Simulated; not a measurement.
System: As2PtS2 (heterobilayer).

The cell holds 5 atoms: 1 Pt, 2 S and 2 As. Its edges and angles: a = 3.601 Å, b = 3.601 Å, c = 35.100 Å, α = 90.0°, β = 90.0°, γ = 120.0°. Regions: layer 1 (PtS2), 3 atoms (1 Pt and 2 S); layer 2 (As-hc), 2 atoms (2 As). Vacuum lies along c.

```
Pt S As
1.0
     3.60089    0.00000    0.00000
    -1.80044    3.11846    0.00000
     0.00000    0.00000   35.10000
Pt S As
1 2 2
Direct
  0.00000 0.00000 0.45029
  0.33333 0.66667 0.48441
  0.66667 0.33333 0.41530
  0.00000 0.00000 0.58470
  0.66667 0.33333 0.54593
```

The structure was relaxed with PBE-D3(BJ). In the band run's own cell and settings the largest force is 0.13 eV/Å. The runs that relaxed it are not among those shown. Spin-orbit coupling is left out unless a run names it.

Gaps computed with an electronic-structure code without a self-energy: PBE 0.34 eV and PBE+SOC 0.31 eV.

**Question.** What gap should G0W0 on PBE give (6×6×1 mesh, 581 empty bands, screening to 75 eV, PAW set soft_1 files)?

About 1.17 eV: on its mesh the run moves the gap from 0.55 eV by +0.62 eV. Spin-orbit coupling is not in that value; its −0.03 eV at the PBE level would bring it to about 1.13 eV. Bands and cutoff are finite, so the gap is not at the basis limit. The miss can reach some tenths of an eV and take either sign; the mesh is an error of its own. The mesh in the plane is coarse for a sheet; gap and any exciton binding can still move on denser ones. The runs have no spin polarisation. For a closed low-spin shell that is the natural state; where a d or f shell is open it is a constraint, and the gap is then not the crystal's own. With d states at the gap, one-shot GW leans hard on its start. The many-body steps are scalar-relativistic: spin-orbit coupling is not in them.

Run times and hardware (As2PtS2, 5 atoms, k-mesh 6×6×1, cutoff 420 eV), all on 4 threads of Arm Neoverse V1, shared host:

| run | level | empty bands | screening cutoff | frequencies | wall time |
| --- | --- | --- | --- | --- | --- |
| SCF and bands | PBE | – | – | – | 8.9 s |
| G0W0 | PBE | 581 | 75 eV | contour deformation | 12 min |
| SCF and bands | PBE, spin-orbit | – | – | – | 34 s |

[Paths, hosts, dates, memory and timing lines, banners, echoed tables and standing remarks are left out of the program output.]

[Logs are printed without paths, hosts, clocks, repeated set-up lines and the standing remarks that a program may print on its own settings, such as how far it seeks lower states.]

[Runs of the session that timed out or met a known fault of the program may be left out.]

[Cells called generated may have been cut or substituted from an entry of the Crystallography Open Database or the Materials Project.]

[Hosts, paths, dates, database ids (printed as entryN), source tags and the programs' standing remarks are cut or masked in the printed files.]
